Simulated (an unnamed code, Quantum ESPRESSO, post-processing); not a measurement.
# Charging 1T-SrClBr, 1 layer, part 4 of 5

Aim: potential against charge for 1T-SrClBr, 1 layer facing a metal electrode, and the capacitance that follows.

Quantum ESPRESSO 7.5; plane-wave DFT, PBE, GBRV ultrasoft pseudopotentials; geometry by the unnamed code with PAW datasets.

So far. Step 8 (SCF with pw.x: charge 0.0888 e): The electrode's potential over the Fermi level goes from 9.986 to 12.687 eV, the far face's from 7.596 to 7.550 eV. Step 8 (SCF with pw.x: charge 0.0888 e): Gauss's law asks for a slope of 180.95 q/A = 0.910 eV/Å in the gap; the run gives 0.909.

## 9. Potential against charge, and the capacitance

Electrode's potential less the Fermi level against charge of the slab:

```
charge of the slab (1e13 e/cm²)  electrode's potential less the Fermi level (eV)
                          -1.26                                            0.948
                           0.00                                             3.84
                           1.26                                             8.60
                           2.51                                             9.99
                           5.03                                             12.7
```

Slopes between neighbouring charges; a slope that includes zero charge spans the gap. The differential capacitance by charge of the slab:

```
charge of the slab (1e13 e/cm²)  differential capacitance (μF/cm²)
                          -0.63                              0.696
                           0.63                              0.423
                           1.88                               1.45
                           3.77                               1.49
```

## 10. Ground state: between two electrodes with a field of 0.004 Ry/bohr

bc2 puts electrodes at both ends of the cell; esm_efield times the cell length sets the bias between them, and the slab stays neutral.

Input file bc2.in:

```
&control
  prefix = 'bc2'
  outdir = './out'
  pseudo_dir = './pseudo'
  calculation = 'scf'
  tprnfor = .true.
/
&system
  ibrav = 0
  nat = 3
  ntyp = 3
  ecutwfc = 40
  ecutrho = 200
  occupations = 'smearing'
  smearing = 'fd'
  degauss = 0.004
  assume_isolated = 'esm'
  esm_bc = 'bc2'
  esm_efield = 0.004
/
&electrons
  conv_thr = 1e-07
  mixing_beta = 0.4
  electron_maxstep = 120
  mixing_mode = 'local-TF'
/
ATOMIC_SPECIES
  Br  79.9040  br_pbe_v1.4.uspp.F.UPF
  Sr  87.6200  sr_pbe_v1.uspp.F.UPF
  Cl  35.4500  cl_pbe_v1.4.uspp.F.UPF
CELL_PARAMETERS angstrom
  4.51668594109104 -0.00000000000000 0.00000000000000
  -2.25834297054552 3.91156476590087 0.00000000000000
  0.00000000000000 0.00000000000000 19.57012226010000
ATOMIC_POSITIONS crystal
  Br  0.666666666667 0.333333333333 -0.075890267606
  Sr  -0.000000000000 0.000000000000 0.006709020236
  Cl  0.333333333333 0.666666666667 0.075890267606
K_POINTS automatic
  24 24 1 0 0 0
```

Started as:

```
$ OMP_NUM_THREADS=1 mpirun -n 4 pw.x -nk 4 -in bc2.in > bc2.out
```

What it wrote:

```text
[banner, memory and clock lines left out]
Program PWSCF v.7.5 starts
[citation notice left out]

[...]
Message from routine setup:
[...]
bravais-lattice index     =            0
     lattice parameter (alat)  =       8.5353  a.u.
     unit-cell volume          =    2333.2462 (a.u.)^3
     number of atoms/cell      =            3
     number of atomic types    =            3
     number of electrons       =        24.00
     number of Kohn-Sham states=           16
     kinetic-energy cutoff     =      40.0000  Ry
     charge density cutoff     =     200.0000  Ry
     scf convergence threshold =      1.0E-07
     mixing beta               =       0.4000
     number of iterations used =            8  local-TF  mixing
     Exchange-correlation=  SLA  PW   PBX  PBC
                           (   1   4   3   4   0   0   0)

     Effective Screening Medium Method
     Boundary Conditions: Metal-Slab-Metal
     total charge in unit cell        =   0.0000
     field strength                   =   0.0040 Ry/a.u.
     grid points for fit at edges     =        4

[...]
PseudoPot. # 1 for Br read from file:
     ./pseudo/br_pbe_v1.4.uspp.F.UPF
     Pseudo is Ultrasoft + core correction, Zval =  7.0
     Generated by new atomic code, or converted to UPF format
     Using radial grid of  879 points,  6 beta functions with:
                l(1) =   0
                l(2) =   0
                l(3) =   1
                l(4) =   1
                l(5) =   2
                l(6) =   2
     Q(r) pseudized with  8 coefficients,  rinner =    1.100   1.100   1.100
                                                       1.100   1.100

     PseudoPot. # 2 for Sr read from file:
     ./pseudo/sr_pbe_v1.uspp.F.UPF
     Pseudo is Ultrasoft + core correction, Zval = 10.0
     Generated by new atomic code, or converted to UPF format
     Using radial grid of  883 points,  6 beta functions with:
                l(1) =   0
                l(2) =   0
                l(3) =   1
                l(4) =   1
                l(5) =   2
                l(6) =   2
     Q(r) pseudized with  6 coefficients,  rinner =    1.400   1.400   1.400
                                                       1.400   1.400

     PseudoPot. # 3 for Cl read from file:
     ./pseudo/cl_pbe_v1.4.uspp.F.UPF
     Pseudo is Ultrasoft + core correction, Zval =  7.0
     Generated by new atomic code, or converted to UPF format
     Using radial grid of  909 points,  6 beta functions with:
                l(1) =   0
                l(2) =   0
                l(3) =   1
                l(4) =   1
                l(5) =   2
                l(6) =   2
     Q(r) pseudized with  8 coefficients,  rinner =    1.300   1.300   1.300
                                                       1.300   1.300

     atomic species   valence    mass     pseudopotential
     Br                7.00    79.90400     Br( 1.00)
     Sr               10.00    87.62000     Sr( 1.00)
     Cl                7.00    35.45000     Cl( 1.00)

      6 Sym. Ops. (no inversion) found

[...]
number of k points=    61  Fermi-Dirac smearing, width (Ry)=  0.0040
[...]
Dense  grid:   111377 G-vectors     FFT dimensions: (  40,  40, 180)

     Smooth grid:    79841 G-vectors     FFT dimensions: (  36,  36, 150)

     Initial potential from superposition of free atoms

     starting charge      23.9663, renormalised to      24.0000

     negative rho (up, down):  7.930E-02 0.000E+00
     Starting wfcs are   21 randomized atomic wfcs

     Self-consistent Calculation

     iteration #  1     ecut=    40.00 Ry     beta= 0.40
     Davidson diagonalization with overlap
     ethr =  1.00E-02,  avg # of iterations =  2.0

     Threshold (ethr) on eigenvalues was too large:
     Diagonalizing with lowered threshold

     Davidson diagonalization with overlap
     ethr =  6.27E-04,  avg # of iterations =  5.7

     negative rho (up, down):  8.013E-02 0.000E+00

     total energy              =    -150.77501944 Ry
     estimated scf accuracy    <       0.14532909 Ry

     iteration #  2     ecut=    40.00 Ry     beta= 0.40
[...]
negative rho (up, down):  8.286E-02 0.000E+00

[...]
total energy              =    -150.72137175 Ry
     estimated scf accuracy    <       0.09465367 Ry

     iteration #  3     ecut=    40.00 Ry     beta= 0.40
[...]
negative rho (up, down):  8.252E-02 0.000E+00

[...]
total energy              =    -150.79313200 Ry
     estimated scf accuracy    <       0.03725577 Ry

     iteration #  4     ecut=    40.00 Ry     beta= 0.40
[...]
negative rho (up, down):  8.261E-02 0.000E+00

[...]
total energy              =    -150.79409787 Ry
     estimated scf accuracy    <       0.03337696 Ry

     iteration #  5     ecut=    40.00 Ry     beta= 0.40
[...]
negative rho (up, down):  8.104E-02 0.000E+00

[...]
total energy              =    -150.77698465 Ry
     estimated scf accuracy    <       0.02878462 Ry

     iteration #  6     ecut=    40.00 Ry     beta= 0.40
[...]
negative rho (up, down):  8.039E-02 0.000E+00

[...]
total energy              =    -150.78668638 Ry
     estimated scf accuracy    <       0.00350210 Ry

[...]
iteration # 18     ecut=    40.00 Ry     beta= 0.40
[...]
negative rho (up, down):  8.118E-02 0.000E+00

[...]
total energy              =    -150.78863593 Ry
     estimated scf accuracy    <       0.00000128 Ry

     iteration # 19     ecut=    40.00 Ry     beta= 0.40
[...]
negative rho (up, down):  8.119E-02 0.000E+00

[...]
total energy              =    -150.78862899 Ry
     estimated scf accuracy    <       0.00000023 Ry

     iteration # 20     ecut=    40.00 Ry     beta= 0.40
[...]
c_bands:  1 eigenvalues not converged
[...]
negative rho (up, down):  8.117E-02 0.000E+00

[...]
total energy              =    -150.78863062 Ry
     estimated scf accuracy    <       0.00000028 Ry

     iteration # 21     ecut=    40.00 Ry     beta= 0.40
[...]
negative rho (up, down):  8.118E-02 0.000E+00

[...]
End of self-consistent calculation

          k = 0.0000 0.0000 0.0000 ( 10017 PWs)   bands (ev):

   -39.3937 -21.5889 -21.3670 -21.3670 -19.3507 -18.6079  -8.0397  -7.8371
    -7.8371  -6.7147  -6.5970  -6.5970  -1.3349  -0.1741  -0.1734  -0.0174

          k = 0.0000 0.0481 0.0000 ( 10007 PWs)   bands (ev):

   -39.3936 -21.5869 -21.3732 -21.3676 -19.3447 -18.6092  -8.0357  -7.8436
    -7.8349  -6.7131  -6.6120  -6.6020  -1.2979  -0.2074  -0.1535  -0.0036

[...]
the Fermi energy is    -3.1325 ev

!    total energy              =    -150.78862647 Ry
     estimated scf accuracy    <       0.00000009 Ry
     smearing contrib. (-TS)   =      -0.00000000 Ry
     internal energy E=F+TS    =    -150.78862647 Ry

     The total energy is F=E-TS. E is the sum of the following terms:
     one-electron contribution =   -1834.19342115 Ry
     hartree contribution      =     917.35662362 Ry
     xc contribution           =     -53.93578048 Ry
     ewald contribution        =     819.98395154 Ry

     convergence has been achieved in  21 iterations

     negative rho (up, down):  8.118E-02 0.000E+00

     Forces acting on atoms (cartesian axes, Ry/au):

     atom    1 type  1   force =    -0.00000000   -0.00000000    0.00142707
     atom    2 type  2   force =    -0.00000000   -0.00000000   -0.00283386
     atom    3 type  3   force =    -0.00000000    0.00000000    0.00133132

     Total force =     0.003441     Total SCF correction =     0.000833
     SCF correction compared to forces is large: reduce conv_thr to get better values

[...]
```

Read from the output:

- Fermi energy: -3.132 eV
- slope of the potential below: -0.1010 eV/Å
- vacuum line at the lower end of the cell, over the Fermi level: 5.145 eV
- slope of the potential above: -0.1010 eV/Å
- vacuum line at the upper end of the cell, over the Fermi level: 3.133 eV

The potential energy, planar mean oscillates, so the rows of the table below give means over windows of 1 Å about each position, cut where the curve ends. Its maxima inside the range that stand out by 2 % of the span (Å: eV): -1.5: 5.21, 0.9: -4.91, 3.6: 3.73. Its minima: -2.1: -0.00365, 0.1: -12.9, 1.4: -8.21.

Electrostatic potential energy of an electron; zero at the Fermi level, which the smearing puts inside the gap. Table of potential energy, planar mean by z; means over each step:

```
z (Å)  potential energy, planar mean (eV)
   -9                                5.07
   -8                                4.96
   -7                                4.86
   -6                                4.76
   -5                                4.66
   -4                                4.54
   -3                                4.05
   -2                                2.16
   -1                              -0.708
    0                               -10.2
    1                               -6.68
    2                               -1.84
    3                                3.52
    4                                3.70
    5                                3.62
    6                                3.51
    7                                3.41
    8                                3.31
    9                                3.21
```

The set field of 0.103 V/Å over 19.6 Å is a bias of 2.01 V; the two ends of the cell differ by 2.01 eV. The slope in the vacuum is 0.101 eV/Å in size, less than the set field, because the sheet's own dipole step takes up part of the bias.

(Continued in part 5 of 5.)

[Logs are printed without paths, hosts, clocks, repeated set-up lines and the standing remarks that a program may print on its own settings, such as how far it seeks lower states.]

[Hosts, paths, dates, database ids (printed as entryN), source tags and the programs' standing remarks are cut or masked in the printed files.]

[Maps of the electrostatic potential energy from the unnamed code leave out the sawtooth potential of an applied field or a dipole correction, so their vacuum need not be flat; planar profiles and work functions include it.]
